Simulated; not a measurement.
## Phonon-limited resistivity of GaMoPt in the AlB2 type

Wanted: the electron–phonon coupling λ, α²F(ω) and the phonon-limited resistivity of GaMoPt in the AlB2 type, on meshes from cheap to dear.

Program: an electronic-structure code. Level of theory: DFT PBE, scalar-relativistic, plane waves, PAW; PAW set soft_1. Results are calculated unless marked as measured.

The structure was built from a prototype and need not be the compound's stable phase.

**1. The starting structure**

The structure is hexagonal, space group P-6m2 (No. 187). The conventional cell has a = 3.810 Å, b = 3.810 Å, c = 4.000 Å, α = 90.00°, β = 90.00°, γ = 120.00°. Nearest to Mo lie 6 Pt at 2.97 Å and 6 Ga at 2.97 Å. Nearest to Ga lie 3 Pt at 2.20 Å and 6 Mo at 2.97 Å. Nearest to Pt lie 3 Ga at 2.20 Å and 6 Mo at 2.97 Å. Farther neighbours are not listed.

**2. Rough relaxation**

Large forces or a large pressure at the start call for a first relaxation with loose thresholds.

Contents of input.yaml:

```yaml
crystal:
  lattice:
    - [3.80989, 0.0, 0.0]
    - [-1.90494, 3.29946, 0.0]
    - [0.0, 0.0, 4.00038]
  atoms:
    - { symbol: Mo, position: [0.0, 0.0, 0.0] }
    - { symbol: Ga, position: [0.33333333, 0.66666667, 0.5] }
    - { symbol: Pt, position: [0.66666667, 0.33333333, 0.5] }
kpoints:
  mp_grid: { grid: [6, 6, 6] }
hamiltonian:
  xc: pbe
  pseudopotentials: { kind: paw, paw: { folder: soft_1 } }
scf:
  occupations: { method: gaussian, width: 0.1 }
output:
  forces: true
  stress: true
  eigenvalues: true
relax:
  adjacent_minimum: "off"
  f_tol: 0.05
  max_steps: 80
  cell: { stress_tol: 0.5 }
```

Launch:

```console
> dft run input.yaml --threads 4 --pin off --max-ram 12288MiB --backend cpu --events-out ev --progress --plain --runs-dir out
```

Numbers of over 12 decimals in the logs are rounded to 6 here.

Output:

```text
The last accepted step is kept in <dir> (removed where the run ends without a failure and the disk answers)
Engine: dft, aarch64-unknown-linux-gnu
Pseudopotentials: kind: paw
Pseudopotential: Mo, paw, valence charge 14, recommended cutoff 420 eV (normal), soft_1/Mo.paw
Pseudopotential: Ga, paw, valence charge 13, recommended cutoff 420 eV (normal), soft_1/Ga.paw
Pseudopotential: Pt, paw, valence charge 18, recommended cutoff 420 eV (normal), soft_1/Pt.paw
Functional definition: PBE
  parameter kappa = 0.804
  parameter beta = 0.066725
  exchange = pbe_x(kappa = kappa, mu = beta*pi^2/3)
  correlation = pbe_c(beta = beta)
Crystal: 3 atoms, lattice volume = 50.287 Å³
Basis set: ecut = 420 eV, 985 PW (Γ), exchange–correlation on 54×54×54 points (8 copies of the dense FFT grid, shifted against one another)
Bands: 27, of which v1, the nominal top of the filled ones, is band 23 counted from 1 (22 counted from 0)
Symmetry: 12 space group operations
Space group: P-6m2 (ITA 187), of the structure as read, at distance tolerance 3.7e-5 Å
k-points: 28 of 216 (time reversal used)
Non-local potential: Mo, projectors of the file, l = 0: 3, l = 1: 2, l = 2: 2, l = 3: 1
Non-local potential: Ga, projectors of the file, l = 0: 2, l = 1: 2, l = 2: 3, l = 3: 1
Non-local potential: Pt, projectors of the file, l = 0: 3, l = 1: 2, l = 2: 2, l = 3: 1
PAW form: soft (Blöchl's): semilocal exchange-correlation on the pseudo side does not see the compensation charge
PAW one-centre angular grid: Mo, 590 points (default); XC on 64 Gauss nodes
PAW one-centre angular grid: Ga, 590 points (default); XC on 64 Gauss nodes
PAW one-centre angular grid: Pt, 590 points (default); XC on 64 Gauss nodes
Initial density: superposition of atomic densities (chi_scale 0.1, normalization cell, long waves kept (reshape's long-wave potential 0.00 eV rms))
Initial wavefunctions: pseudopotential atomic-orbital guess
Functional: x = pbe(κ = 0.804, μ = 0.219515), c = pbe(β = 0.066725)
SCF iter   1: F=—  HF=-21264.318468 eV  |F-HF|=—  |Δ(HF+E_count)|=         —  Δρ=1.18e-1  dr2=1.02e1  ethr=3.10e-3  ⟨swp⟩=5.0  Hψ=2722  notcnv=0
preconditioner: auto → Kerker (q_TF=auto, 2.678 Å⁻¹)  [metal: Δε(μ)=0.037 eV  Ē_g=11.061 eV  σ=0.100 eV  W_gap=0.20  n_scr=20 (ndim 8)  ℏωp=28.2 eV  f_vac=0.000  D(μ)=3.76/eV (n_scr^D=52)]
SCF iter   2: F=—  HF=-21262.561690 eV  |F-HF|=—  |Δ(HF+E_count)|=    1.76e0  Δρ=6.36e-2  dr2=3.42e0  ethr=3.10e-3  ⟨swp⟩=3.0  Hψ=1678  notcnv=0  defer=3
SCF iter   3: F=—  HF=-21261.861592 eV  |F-HF|=—  |Δ(HF+E_count)|=   7.00e-1  Δρ=1.53e-2  dr2=1.27e-1  ethr=3.10e-3  ⟨swp⟩=2.1  Hψ=1295  notcnv=0  defer=3
SCF iter   4: F=—  HF=-21261.806843 eV  |F-HF|=—  |Δ(HF+E_count)|=   5.47e-2  Δρ=6.51e-3  dr2=1.43e-2  ethr=2.83e-4  ⟨swp⟩=2.0  Hψ=1504  notcnv=0  defer=5
SCF iter   5: F=—  HF=-21261.801039 eV  |F-HF|=—  |Δ(HF+E_count)|=   5.80e-3  Δρ=2.38e-3  dr2=4.27e-3  ethr=3.17e-5  ⟨swp⟩=2.9  Hψ=1353  notcnv=0  defer=5
SCF iter   6: F=—  HF=-21261.800638 eV  |F-HF|=—  |Δ(HF+E_count)|=   4.01e-4  Δρ=6.07e-4  dr2=2.08e-4  ethr=9.49e-6  ⟨swp⟩=2.0  Hψ=1107  notcnv=0  defer=5
SCF iter   7: F=—  HF=-21261.800606 eV  |F-HF|=—  |Δ(HF+E_count)|=   3.16e-5  Δρ=9.92e-5  dr2=5.46e-6  ethr=4.61e-7  ⟨swp⟩=2.0  Hψ=992  notcnv=0  defer=5
SCF iter   8: F=—  HF=-21261.800651 eV  |F-HF|=—  |Δ(HF+E_count)|=   4.48e-5  Δρ=2.80e-5  dr2=7.72e-7  ethr=1.21e-8  ⟨swp⟩=2.1  Hψ=1139  notcnv=0  defer=5
SCF iter   9: F=-21261.800651 eV  HF=-21261.800651 eV  |F-HF|=1.25e-8  |Δ(HF+E_count)|=   1.94e-7  Δρ=8.26e-6  dr2=4.42e-8  ethr=2.22e-10  ⟨swp⟩=3.8  Hψ=3083  notcnv=0
SCF 1 converged in 9 iterations: F = -21261.800651 eV  dr2 = 4.42e-8
  greatest PAW one-centre occupation: 1.000 electrons in one spin orbital (limit 2), on the Pt atom at site 2 (counted from 0), in its partial waves of l = 0
relax step   1: F+E_penalty+E_count = -21261.80065079 eV  Δ(F+E_penalty+E_count) = +0.000e0 eV  max|allowed force component| = 1.295e-16 eV/Å  Δτ_max = 0.0000 Å  P = +16.138 GPa  Ω = 50.287 Å³  (9 SCF iters, dr2 threshold 1.00e-7 eV, accepted)
Crystal: 3 atoms, lattice volume = 52.126 Å³
Basis set: ecut = 420 eV, 1021 PW (Γ), exchange–correlation on 54×54×54 points (8 copies of the dense FFT grid, shifted against one another)
Initial density: handed on by an earlier stage of this run
Initial wavefunctions: those handed on with the density
iter 1 solved again at ethr=6.50e-5 eV; its pass at ethr=3.10e-3 eV (dr2=2.92e-2 eV) is discarded
SCF iter   1: F=—  HF=-21262.664446 eV  |F-HF|=—  |Δ(HF+E_count)|=         —  Δρ=7.13e-3  dr2=2.92e-2  ethr=6.50e-5  ⟨swp⟩=2.0  Hψ=4996  notcnv=0
preconditioner: auto → Kerker (q_TF=auto, 2.662 Å⁻¹)  [metal: Δε(μ)=0.009 eV  Ē_g=9.329 eV  σ=0.100 eV  W_gap=0.05  n_scr=20 (ndim 8)  ℏωp=27.7 eV  f_vac=0.000  D(μ)=3.75/eV (n_scr^D=40)]
SCF iter   2: F=—  HF=-21262.663326 eV  |F-HF|=—  |Δ(HF+E_count)|=   1.12e-3  Δρ=4.40e-3  dr2=1.15e-2  ethr=6.48e-5  ⟨swp⟩=1.6  Hψ=839  notcnv=0
SCF iter   3: F=—  HF=-21262.663331 eV  |F-HF|=—  |Δ(HF+E_count)|=   4.69e-6  Δρ=1.68e-3  dr2=1.36e-3  ethr=2.56e-5  ⟨swp⟩=2.0  Hψ=1132  notcnv=0
SCF iter   4: F=—  HF=-21262.662393 eV  |F-HF|=—  |Δ(HF+E_count)|=   9.38e-4  Δρ=5.16e-4  dr2=1.52e-4  ethr=3.02e-6  ⟨swp⟩=3.1  Hψ=1200  notcnv=0
SCF iter   5: F=—  HF=-21262.662387 eV  |F-HF|=—  |Δ(HF+E_count)|=   5.63e-6  Δρ=1.39e-4  dr2=1.77e-5  ethr=3.39e-7  ⟨swp⟩=2.0  Hψ=1200  notcnv=0
SCF iter   6: F=—  HF=-21262.662384 eV  |F-HF|=—  |Δ(HF+E_count)|=   3.56e-6  Δρ=4.37e-5  dr2=1.56e-6  ethr=3.94e-8  ⟨swp⟩=2.0  Hψ=1101  notcnv=0
SCF iter   7: F=-21262.662383 eV  HF=-21262.662383 eV  |F-HF|=5.82e-8  |Δ(HF+E_count)|=   2.04e-7  Δρ=1.20e-5  dr2=1.08e-7  ethr=6.67e-10  ⟨swp⟩=7.2  Hψ=3992  notcnv=0
SCF 2 converged in 7 iterations: F = -21262.662383 eV  dr2 = 1.08e-7
relax step   2: F+E_penalty+E_count = -21262.66238338 eV  Δ(F+E_penalty+E_count) = -8.617e-1 eV  max|allowed force component| = 6.785e-17 eV/Å  Δτ_max = 0.0000 Å  P = +1.117 GPa  Ω = 52.126 Å³  energy of the carried Pulay correction = -8.940e-4 eV  (7 SCF iters, dr2 threshold 3.00e-7 eV, accepted)
Crystal: 3 atoms, lattice volume = 50.968 Å³
iter 1 solved again at ethr=8.98e-5 eV; its pass at ethr=3.10e-3 eV (dr2=4.04e-2 eV) is discarded
SCF iter   1: F=—  HF=-21263.090139 eV  |F-HF|=—  |Δ(HF+E_count)|=         —  Δρ=8.02e-3  dr2=4.08e-2  ethr=8.98e-5  ⟨swp⟩=2.0  Hψ=5013  notcnv=0
preconditioner: auto → Kerker (q_TF=auto, 2.672 Å⁻¹)  [metal: Δε(μ)=0.076 eV  Ē_g=9.479 eV  σ=0.100 eV  W_gap=0.39  n_scr=20 (ndim 8)  ℏωp=28.0 eV  f_vac=0.000  D(μ)=3.36/eV (n_scr^D=26)]
[...]
[... from here on, the SCF cycles and remarks between the steps are left out ...]
relax step   4: F+E_penalty+E_count = -21263.47053668 eV  Δ(F+E_penalty+E_count) = -3.876e-1 eV  max|allowed force component| = 5.339e-17 eV/Å  Δτ_max = 0.0000 Å  P = -0.378 GPa  Ω = 49.672 Å³  energy of the carried Pulay correction = -7.808e-5 eV  (8 SCF iters, dr2 threshold 3.00e-7 eV, accepted)
relax step   5: F+E_penalty+E_count = -21263.80916839 eV  Δ(F+E_penalty+E_count) = -3.386e-1 eV  max|allowed force component| = 6.476e-17 eV/Å  Δτ_max = 0.0000 Å  P = +0.659 GPa  Ω = 48.188 Å³  energy of the carried Pulay correction = +4.653e-4 eV  (8 SCF iters, dr2 threshold 3.00e-7 eV, accepted)
relax step   6: F+E_penalty+E_count = -21264.12515370 eV  Δ(F+E_penalty+E_count) = -3.160e-1 eV  max|allowed force component| = 1.696e-17 eV/Å  Δτ_max = 0.0000 Å  P = +2.013 GPa  Ω = 46.783 Å³  energy of the carried Pulay correction = +9.917e-4 eV  (8 SCF iters, dr2 threshold 3.00e-7 eV, accepted)
relax step   7: F+E_penalty+E_count = -21264.33914382 eV  Δ(F+E_penalty+E_count) = -2.140e-1 eV  max|allowed force component| = 3.238e-17 eV/Å  Δτ_max = 0.0000 Å  P = -1.528 GPa  Ω = 46.540 Å³  energy of the carried Pulay correction = +9.985e-4 eV  (9 SCF iters, dr2 threshold 3.00e-7 eV, accepted)
relax step   8: F+E_penalty+E_count = -21264.37318961 eV  Δ(F+E_penalty+E_count) = -3.405e-2 eV  max|allowed force component| = 2.930e-17 eV/Å  Δτ_max = 0.0000 Å  P = +0.074 GPa  Ω = 45.890 Å³  energy of the carried Pulay correction = +1.257e-3 eV  (6 SCF iters, dr2 threshold 3.00e-7 eV, accepted)
relax step   9: F+E_penalty+E_count = -21264.37378951 eV  Δ(F+E_penalty+E_count) = -5.999e-4 eV  max|allowed force component| = 3.315e-17 eV/Å  Δτ_max = 0.0000 Å  P = +0.047 GPa  Ω = 45.865 Å³  energy of the carried Pulay correction = +1.262e-3 eV  (6 SCF iters, dr2 threshold 3.00e-7 eV, accepted)
relax step  10: F+E_penalty+E_count = -21264.38912171 eV  Δ(F+E_penalty+E_count) = -1.533e-2 eV  max|allowed force component| = 2.274e-17 eV/Å  Δτ_max = 0.0000 Å  P = +0.763 GPa  Ω = 45.865 Å³  stress off target by 1.10e0 GPa  SCF on the basis re-selected at this cell (its energy is not comparable with the rows above)  (6 SCF iters)
relax step  11: F+E_penalty+E_count = -21264.38976357 eV  Δ(F+E_penalty+E_count) = -6.419e-4 eV  max|allowed force component| = 2.082e-17 eV/Å  Δτ_max = 0.0000 Å  P = +0.001 GPa  Ω = 46.020 Å³  energy of the carried Pulay correction = -6.032e-5 eV  (6 SCF iters, dr2 threshold 3.00e-7 eV, accepted)
iter 1 solved again at ethr=1.28e-8 eV; its pass at ethr=3.10e-3 eV (dr2=5.74e-6 eV) is discarded
SCF iter   1: F=—  HF=-21264.389782 eV  |F-HF|=—  |Δ(HF+E_count)|=         —  Δρ=2.03e-4  dr2=3.95e-7  ethr=1.28e-8  ⟨swp⟩=3.0  Hψ=4998  notcnv=0
preconditioner: auto → none  [metal: Δε(μ)=0.030 eV  Ē_g=10.006 eV  σ=0.100 eV  W_gap=0.17  n_scr=8 (ndim 8)  ℏωp=29.5 eV  f_vac=0.000  D(μ)=3.06/eV (n_scr^D=32)]
SCF iter   2: F=—  HF=-21264.389813 eV  |F-HF|=—  |Δ(HF+E_count)|=   3.04e-5  Δρ=1.01e-4  dr2=1.01e-7  ethr=8.77e-10  ⟨swp⟩=1.0  Hψ=756  notcnv=0
SCF iter   3: F=—  HF=-21264.389824 eV  |F-HF|=—  |Δ(HF+E_count)|=   1.11e-5  Δρ=5.51e-6  dr2=7.94e-9  ethr=2.25e-10  ⟨swp⟩=2.0  Hψ=896  notcnv=0
iter 4 did not close the SCF: its close was put off for the readings that it lacked (scf_convergence_deferred on its scf_iter line)
SCF iter   4: F=-21264.389824 eV  HF=-21264.389824 eV  |F-HF|=2.55e-11  |Δ(HF+E_count)|=   3.41e-9  Δρ=4.47e-7  dr2=5.10e-11  ethr=1.76e-11  ⟨swp⟩=2.0  Hψ=1123  notcnv=0
iter 5 did not close the SCF: its close was put off for the readings that it lacked (scf_convergence_deferred on its scf_iter line)
SCF iter   5: F=-21264.389824 eV  HF=-21264.389824 eV  |F-HF|=3.64e-12  |Δ(HF+E_count)|=  4.73e-11  Δρ=1.53e-7  dr2=4.40e-12  ethr=1.00e-12  ⟨swp⟩=1.1  Hψ=759  notcnv=0
iter 6 did not close the SCF: its close was put off for the readings that it lacked (scf_convergence_deferred on its scf_iter line)
SCF iter   6: F=-21264.389824 eV  HF=-21264.389824 eV  |F-HF|=0.00e0  |Δ(HF+E_count)|=  3.64e-12  Δρ=4.65e-8  dr2=1.11e-12  ethr=1.00e-12  ⟨swp⟩=1.0  Hψ=756  notcnv=0
iter 7 did not close the SCF: its close was put off for the readings that it lacked (scf_convergence_deferred on its scf_iter line)
SCF iter   7: F=-21264.389824 eV  HF=-21264.389824 eV  |F-HF|=0.00e0  |Δ(HF+E_count)|=  3.64e-12  Δρ=1.43e-8  dr2=9.95e-14  ethr=1.00e-12  ⟨swp⟩=1.0  Hψ=756  notcnv=0
SCF iter   8: F=-21264.389824 eV  HF=-21264.389824 eV  |F-HF|=0.00e0  |Δ(HF+E_count)|=    0.00e0  Δρ=2.55e-9  dr2=1.36e-15  ethr=1.00e-12  ⟨swp⟩=1.0  Hψ=1624  notcnv=0
SCF 12 converged in 8 iterations: F = -21264.389824 eV  dr2 = 1.36e-15
relax step  12: F+E_penalty+E_count = -21264.38982394 eV  Δ(F+E_penalty+E_count) = -6.037e-5 eV  max|allowed force component| = 3.585e-17 eV/Å  Δτ_max = 0.0000 Å  P = +0.001 GPa  Ω = 46.020 Å³  stress off target by 3.50e-2 GPa  SCF on the basis re-selected at this cell (its energy is not comparable with the rows above)  (8 SCF iters)
basis re-selected at this cell: Δ(F+E_penalty+E_count) = -6.037e-5 eV, ΔP = -0.001 GPa vs the last step (what re-selecting the basis moved, of the pressure what is left beyond the Pulay correction that the steps carried, after the strain that the cell walked since its last selection, with what the two solves' SCF thresholds leave and, on support functions, any second-order correction that the steps lacked; it is no m [...]
SCF converged after 8 iterations
Free energy (F): -21264.389824 eV
Harris-Foulkes:  -21264.389824 eV  (|F-HF|=0.00e0)
Internal energy: -21264.374539 eV  (E = F + TS)
E sigma→0 (E₀):  -21264.382181 eV
Entropy (-TS):   -0.015285 eV (-5.095 meV/atom)
Fermi energy:    19.394062 eV
--- Per-component energies (eV) ---
  E_band       = -212.238827
  E_kinetic    = 1129.625452
  E_local      = -3437.357608  (includes V_loc(G=0)·N_el)
  E_nonlocal   = 259.698473
  E_hartree    = 1634.514886
  E_xc         = -472.323217
  E_vxc        = -547.792899  (∫ρ·V_xc dr)
  E_paw        = -14687.767148  (= ΣΔE_a)
  E_vpaw       = -885.442989  (= ΣTr[D̂ρ^β])
  E_aug_tail   = 0.000973  (compensation charges beyond the density's cutoff)
  E_ewald      = -5690.766351
  E_smearing   = -0.015285  (= −TS)
  E_closure    = 0.000000  (closes the sum)
  Σ components = -21264.389824   (vs F -21264.389824, Δ=0.00e0)
--- Forces (eV/Å), atoms counted from 1 ---
  atom   1  Mo    -0.00000000    -0.00000000    -0.00000000
  atom   2  Ga    -0.00000000    -0.00000000    -0.00000000
  atom   3  Pt    -0.00000000    -0.00000000     0.00000000
  max |Σ_I F_I| component: 8.67e-17 eV/Å
--- Stress (GPa, compression-positive) ---
        0.018513       0.000000       0.000000
        0.000000       0.018513       0.000000
        0.000000       0.000000      -0.034963
  P = ⅓ Tr σ = 0.0007 GPa (0.007 kbar)
--- Band table (eV; the first three rows and the last of 28) ---
  k-point 0: bands = [... 19 lower, 16.6912, 16.6976, 16.6976, 20.7226, 20.7226, 20.8635, 24.0927, 24.0927]
  k-point 1: bands = [... 19 lower, 17.2579, 17.7416, 17.7416, 20.0012, 20.0012, 21.1331, 24.3542, 25.2754]
  k-point 2: bands = [... 19 lower, 18.5617, 18.5617, 19.0846, 19.6150, 19.6150, 21.8295, 22.3406, 24.5632]
  k-point 27: bands = [... 19 lower, 16.7987, 17.9229, 18.9314, 18.9464, 21.1434, 21.3271, 21.9422, 21.9767]
--- Relaxed structure (10 steps of the walk, 10 accepted, 2 SCFs on fresh bases) ---
  F+E_penalty+E_count = -21264.38982394 eV   max|allowed force component| = 3.585e-17 eV/Å   (the final SCF, on the basis selected at the relaxed cell)
  cell:  # Å, volume = 46.0203 Å³
    - [4.379263, -3.3181658604849332e-6, 0]
    - [-2.189629, 3.792555, -9.640262216280182e-18]
    - [0, -1.1688181210994462e-17, 2.770871]
  atoms:
    - { symbol: Mo, position: [0, 0, 0] }
    - { symbol: Ga, position: [0.333333, 0.666667, 0.500000] }
    - { symbol: Pt, position: [0.666667, 0.333333, 0.500000] }
```

Elapsed: 14 s, on 4 threads of Arm Neoverse V2, shared host; peak memory 0.47 GiB; 50 s of CPU time.

Relaxation path:

| step | energy less that of the first step (eV) | largest force component (eV/Å) | pressure (GPa) | volume (Å³) |
| --- | --- | --- | --- | --- |
| 1 | 0.0000 | 0.0000 | 16.14 | 50.29 |
| 2 | -0.8617 | 0.0000 | 1.12 | 52.13 |
| 3 | -1.2823 | 0.0000 | 0.03 | 50.97 |
| 4 | -1.6699 | 0.0000 | -0.38 | 49.67 |
| 5 | -2.0085 | 0.0000 | 0.66 | 48.19 |
| 6 | -2.3245 | 0.0000 | 2.01 | 46.78 |
| 7 | -2.5385 | 0.0000 | -1.53 | 46.54 |
| 8 | -2.5725 | 0.0000 | 0.07 | 45.89 |
| 9 | -2.5731 | 0.0000 | 0.05 | 45.87 |
| 10* | -2.5885 | 0.0000 | 0.76 | 45.87 |
| 11 | -2.5891 | 0.0000 | 0.00 | 46.02 |
| 12* | -2.5892 | 0.0000 | 0.00 | 46.02 |

Relaxation steps marked * repeat the geometry before them on a plane-wave basis chosen anew for their cell, so energy and pressure can jump there.

The run keeps the 12 symmetry operations that it works with, so distortions that break them were not tested.

| cell as run | before | after | change |
| --- | --- | --- | --- |
| a (Å) | 3.810 | 4.379 | +14.9 % |
| b (Å) | 3.810 | 4.379 | +14.9 % |
| c (Å) | 4.000 | 2.771 | -30.7 % |
| volume (Å³/atom) | 16.76 | 15.34 | -8.5 % |

The relaxed structure:

```xyz
3
Lattice="4.3793 0.0000 0.0000 -2.1896 3.7926 0.0000 0.0000 0.0000 2.7709" Properties=species:S:1:pos:R:3 pbc="T T T"
Mo    0.0000    0.0000    0.0000
Ga    0.0000    2.5284    1.3854
Pt    2.1896    1.2642    1.3854
```

Numbers from this step:

- pressure: 6.88e-4 GPa
- volume per atom: 15.34 Å³/atom
- metallic on mesh: yes
- gap on the k-mesh: 0 eV

The largest force is now zero by symmetry and the largest stress component 0.035 GPa.

**3. Relaxing cell and atoms**

Lattice constant and positions set the bands and the force constants, so the cell is relaxed first.

input.yaml, the sections that differ from step 2:

```yaml
crystal:
  lattice:
    - [4.3792632244, -3.3182e-06, 0.0]
    - [-2.1896287386, 3.7925548612, 0.0]
    - [0.0, 0.0, 2.7708710613]
  atoms:
    - { symbol: Mo, position: [0.0, 0.0, 0.0] }
    - { symbol: Ga, position: [0.3333333333, 0.6666666667, 0.5] }
    - { symbol: Pt, position: [0.6666666667, 0.3333333333, 0.5] }
kpoints:
  mp_grid: { grid: [9, 9, 10] }
relax:
  adjacent_minimum: "off"
  f_tol: 0.005
  max_steps: 80
  cell: { stress_tol: 0.05 }
# hamiltonian, scf, output: as in step 2
```

Output:

```text
[the first part of the log is left out]
  E_vxc        = -547.781006  (∫ρ·V_xc dr)
  E_paw        = -14687.789729  (= ΣΔE_a)
  E_vpaw       = -885.475689  (= ΣTr[D̂ρ^β])
  E_aug_tail   = 0.000973  (compensation charges beyond the density's cutoff)
  E_ewald      = -5690.477634
  E_smearing   = -0.014250  (= −TS)
  E_closure    = -0.000000  (closes the sum)
  Σ components = -21264.386935   (vs F -21264.386935, Δ=0.00e0)
[...]
--- Stress (GPa, compression-positive) ---
        0.001580      -0.000000       0.000000
       -0.000000       0.001580       0.000000
        0.000000       0.000000       0.002305
  P = ⅓ Tr σ = 0.0018 GPa (0.018 kbar)
--- Band table (eV; the first three rows and the last of 72) ---
[...]
--- Relaxed structure (3 steps of the walk, 3 accepted, 1 SCFs on fresh bases) ---
[...]
cell:  # Å, volume = 46.0293 Å³
    - [4.380847, -3.3193736025154806e-6, 0.0]
    - [-2.190421, 3.793926, 0.0]
    - [0.0, 0.0, 2.769411]
  atoms:
    - { symbol: Mo, position: [0, 0, 0.0] }
    - { symbol: Ga, position: [0.333333, 0.666667, 0.500000] }
    - { symbol: Pt, position: [0.666667, 0.333333, 0.500000] }
```

Wall time 9.1 s (4 threads); peak memory 0.53 GiB; 34 s of CPU time.

Little changed from the start: no atom moved by 0.005 Å and no cell edge by 0.1 %.

Numbers from this step:

| Quantity | Value |
| --- | --- |
| pressure | 0.001822 GPa |

The largest force is now zero by symmetry and the largest stress component 0.0023 GPa.

[end of part 1 of 4]

[Logs are printed without paths, hosts, clocks, repeated set-up lines and the standing remarks that a program may print on its own settings, such as how far it seeks lower states.]

[Hosts, paths, dates, database ids (printed as entryN), source tags and the programs' standing remarks are cut or masked in the printed files.]
